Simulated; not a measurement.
# Band gap of TeWSe (2H monolayer (Janus)) from density functionals to GW, part 2 of 2

Which level of theory is worth its cost for the gap of TeWSe (2H monolayer (Janus))?

Density functionals, hybrids and G0W0, plane waves, PAW. Known limits of the many-body steps: not at the basis limit; coarse mesh for a sheet; no spin-orbit coupling.

So far. Step 5 (HSE06 on the 6×6×1 mesh): The gap stands +0.46 eV against PBEsol. Step 6 (PBE0 on the 6×6×1 mesh): The gap stands +1.12 eV against PBEsol, and the conduction bottom moves to (0.333, 0.333, 0.000).

In doubt: masses and optical values from hybrid runs of this build are listed as unsure (step 8), which bears on the screening that GW takes from such a start.

## Step 7: G0W0@PBEsol, 6×6×1 mesh, 579 empty bands, screening to 90 eV, PAW set soft_1 files

G0W0 replaces the xc potential by the self-energy, built once from these orbitals. Only a window of levels is corrected, while the sums run over the empty bands that the input names. This step takes PAW set soft_1 files.

This step: G0W0 on PBEsol, plane waves, PAW; PAW set soft_1.

The input, input.yaml:

```yaml
crystal:
  lattice:
    - [3.3814410947, 0.0, 0.0]
    - [-1.6907205473, 2.9284138894, 0.0]
    - [0.0, 0.0, 30.2]
  atoms:
    - { symbol: W, position: [0.3333333333, 0.6666666667, 0.5041438532] }
    - { symbol: Se, position: [0.6666666667, 0.3333333333, 0.5577226774] }
    - { symbol: Te, position: [0.6666666667, 0.3333333333, 0.4422773226] }
  periodic: [true, true, false]
kpoints:
  mp_grid: { grid: [6, 6, 1] }
hamiltonian:
  xc: pbesol
  pseudopotentials: { kind: paw, paw: { folder: soft_1 }, xc_functional: pbe }
scf:
  occupations: { method: fixed }
  convergence: { dr2_threshold: 1.0e-10 }
gw:
  n_empty_bands: 579
  ecut_chi: 90.0
  qp_bands: [v2, c2]
  qp_kpoints: band_edges
  screening: { model: contour_deformation }
```

The run is started by

```
$ dft run input.yaml --threads 4 --pin off --max-ram 17510MiB --backend cpu --events-out ev --progress --plain --runs-dir out
```

Numbers of over 12 decimals in the logs are rounded to 6 here.

The program printed:

```text
[...]
Crystal: 3 atoms, lattice volume = 299.048 Å³
Basis set: ecut = 420 eV, 5885 PW (Γ)
Bands: 28, of which v1, the nominal top of the filled ones, is band 23 counted from 1 (22 counted from 0)
Symmetry: 6 space group operations
[...]
k-points: 7 of 36 (time reversal used)
[...]
1    25     -2.3688   -13.2853    -3.9217   -17.7383  0.7322    -1.8267    -1.8376  root
[...]
6    22     -7.0495   -18.7288     2.0128   -16.3332  0.7034    -7.4386    -7.4324  root
     6    23     -4.9936   -17.8101     0.2609   -17.4140  0.7223    -5.1292    -5.1288  root
     6    24     -3.4969   -15.1852    -3.7498   -19.4602  0.7158    -2.9628    -2.9717  root
     6    25     -2.5594   -12.7463    -3.8578   -17.0973  0.7293    -2.0575    -2.0664  root
[key lines of the parts left out:]
SCF converged after 14 iterations
Free energy (F): -22584.274535 eV
Fermi energy:    -4.993589 eV
```

Wall time 8.9 min (4 threads of Arm Neoverse V1, shared host); peak memory 6.1 GiB; 35 min of CPU time.

Numbers from this step:

```
bands summed                                 : 602
plane waves in the screening matrix          : 605
G0W0 gap on the mesh                         : 2.087 eV
k of the valence top                         : 0.3333, 0.3333, 0
k of the conduction bottom                   : 0.1667, 0.1667, 0
starting gap on the mesh                     : 1.497 eV
least direct G0W0 gap on the computed points : 2.157 eV
```

The gap on the mesh goes from 1.50 eV to 2.09 eV, a correction of +0.59 eV, though a band edge has moved to another state.

## Step 8: G0W0@HSE06, 6×6×1 mesh, 269 empty bands, screening to 54 eV, PAW set soft_1 files

One-shot GW remembers its start. Another functional's orbitals and levels show by how much. Bands and cutoff are not those of the step before, so part of the change comes from them.

This step: G0W0 on HSE06, plane waves, PAW; PAW set soft_1.

input.yaml, the sections that differ from step 7:

```yaml
hamiltonian:
  xc: hse06
  pseudopotentials: { kind: paw, paw: { folder: soft_1 } }
scf:
  occupations: { method: fixed }
gw:
  n_empty_bands: 269
  ecut_chi: 54.0
  qp_bands: [v2, c2]
  qp_kpoints: band_edges
  screening: { model: contour_deformation }
# crystal, kpoints: as in step 7
```

The program printed:

```text
[...]
Crystal: 3 atoms, lattice volume = 299.048 Å³
Basis set: ecut = 420 eV, 5885 PW (Γ)
Bands: 28, of which v1, the nominal top of the filled ones, is band 23 counted from 1 (22 counted from 0)
Symmetry: 6 space group operations
[...]
k-points: 7 of 36 (time reversal used)
[...]
1    24     -2.5423   -12.0618    -3.2367   -15.7564  0.7653    -2.0791    -2.0844  root
     1    25     -2.0185   -12.9511    -3.5099   -16.9801  0.7657    -1.4926    -1.4995  root
[...]
6    22     -7.6902   -18.6282     2.1048   -16.7062  0.7408    -7.5083    -7.5074  root
     6    23     -5.2641   -17.7123     0.4688   -17.3775  0.7569    -5.1304    -5.1301  root
     6    24     -3.2998   -15.0336    -3.3131   -18.9143  0.7517    -2.7251    -2.7322  root
     6    25     -2.2554   -12.4292    -3.4724   -16.3675  0.7629    -1.7841    -1.7895  root
[key lines of the parts left out:]
Free energy (F): -22842.731391 eV
Fermi energy:    -5.264149 eV
```

It took 5.5 min on 4 threads; peak memory 6.4 GiB; 21 min of CPU time.

Numbers from this step:

```
bands summed                                 : 292
plane waves in the screening matrix          : 241
G0W0 gap on the mesh                         : 2.342 eV
k of the valence top                         : 0.3333, 0.3333, 0
k of the conduction bottom                   : 0.1667, 0.1667, 0
starting gap on the mesh                     : 1.964 eV
least direct G0W0 gap on the computed points : 2.398 eV
```

Against the run with 6×6×1 mesh, 579 empty bands, screening to 90 eV, PAW set soft_1 files on PBEsol, the gap moves by +0.26 eV, while the start moved by +0.47 eV.

## Step 9: The ladder

Times are wall times on 4 threads of Arm Neoverse V1, shared host, good to a factor of about two. G0W0 rows are gaps on the mesh, lowered by the amount that the mesh misses the start's edges, a rough step that assumes the same correction there, and left as they are where G0W0 moved an edge. Each GW time includes its own self-consistent start, and the row with a band path holds that path's cost.

| level | mesh | empty bands, cutoff | gap (eV) | least direct gap (eV) | time |
| --- | --- | --- | --- | --- | --- |
| PBEsol | 6×6×1 | - | 1.50 | 1.50 | 5.3 s |
| PBEsol+SOC | 9×9×1 | - | 1.16 | 1.21 | 43 s |
| r2SCAN | 9×9×1 | - | 1.61 | 1.61 | 9.9 s |
| HSE06 | 6×6×1 | - | 1.96 | 1.96 | 80 s |
| PBE0 | 6×6×1 | - | 2.62 | 2.62 | 78 s |
| G0W0@PBEsol | 6×6×1 | 579, 90 eV | 2.09 | - | 8.9 min |
| G0W0@HSE06 | 6×6×1 | 269, 54 eV | 2.34 | - | 5.5 min |

## Step 10: What came out

- PBEsol: 1.50 eV
- PBEsol+SOC: 1.16 eV
- r2SCAN: 1.61 eV
- HSE06: 1.96 eV
- PBE0: 2.62 eV
- G0W0@PBEsol: 2.09 eV (602 bands)
- G0W0@HSE06: 2.34 eV (292 bands)
- how G0W0 is read: gap on the mesh, lowered by the amount that the mesh misses the start's edges, a rough step that assumes the same correction there
- known limits: not at the basis limit; coarse mesh for a sheet; no spin-orbit coupling

**Reading.** The lowest rung within 0.25 eV of G0W0@PBEsol is HSE06 (1.96 eV), though that yardstick moves with the start of G0W0. Of the functionals, HSE06 lies nearest G0W0@PBEsol (−0.13 eV), at 0.15 times its time. The G0W0 values span 0.26 eV over their starting points, which themselves span 0.47 eV; the highest and lowest are at different counts of bands, so the spread is not like for like. PBE0 lies 0.66 eV above HSE06, from the long-range exchange that HSE06 screens away. Spin-orbit coupling changes the PBEsol gap by −0.33 eV; only rows marked SOC hold it. G0W0 puts an edge on another state, which the coupling can shift by another amount. The G0W0 rows differ in bands and cutoff, so their differences hold a basis part of either sign. Bands and cutoff are finite, so the gap is not at the basis limit. The miss can reach some tenths of an eV and take either sign; the mesh is an error of its own. The mesh in the plane is coarse for a sheet; gap and any exciton binding can still move on denser ones.

[Paths, hosts, dates, memory and timing lines, banners, echoed tables and standing remarks are left out of the program output.]

[Logs are printed without paths, hosts, clocks, repeated set-up lines and the standing remarks that a program may print on its own settings, such as how far it seeks lower states.]

[Runs of the session that timed out or met a known fault of the program may be left out.]

[Cells called generated may have been cut or substituted from an entry of the Crystallography Open Database or the Materials Project.]

[Hosts, paths, dates, database ids (printed as entryN), source tags and the programs' standing remarks are cut or masked in the printed files.]
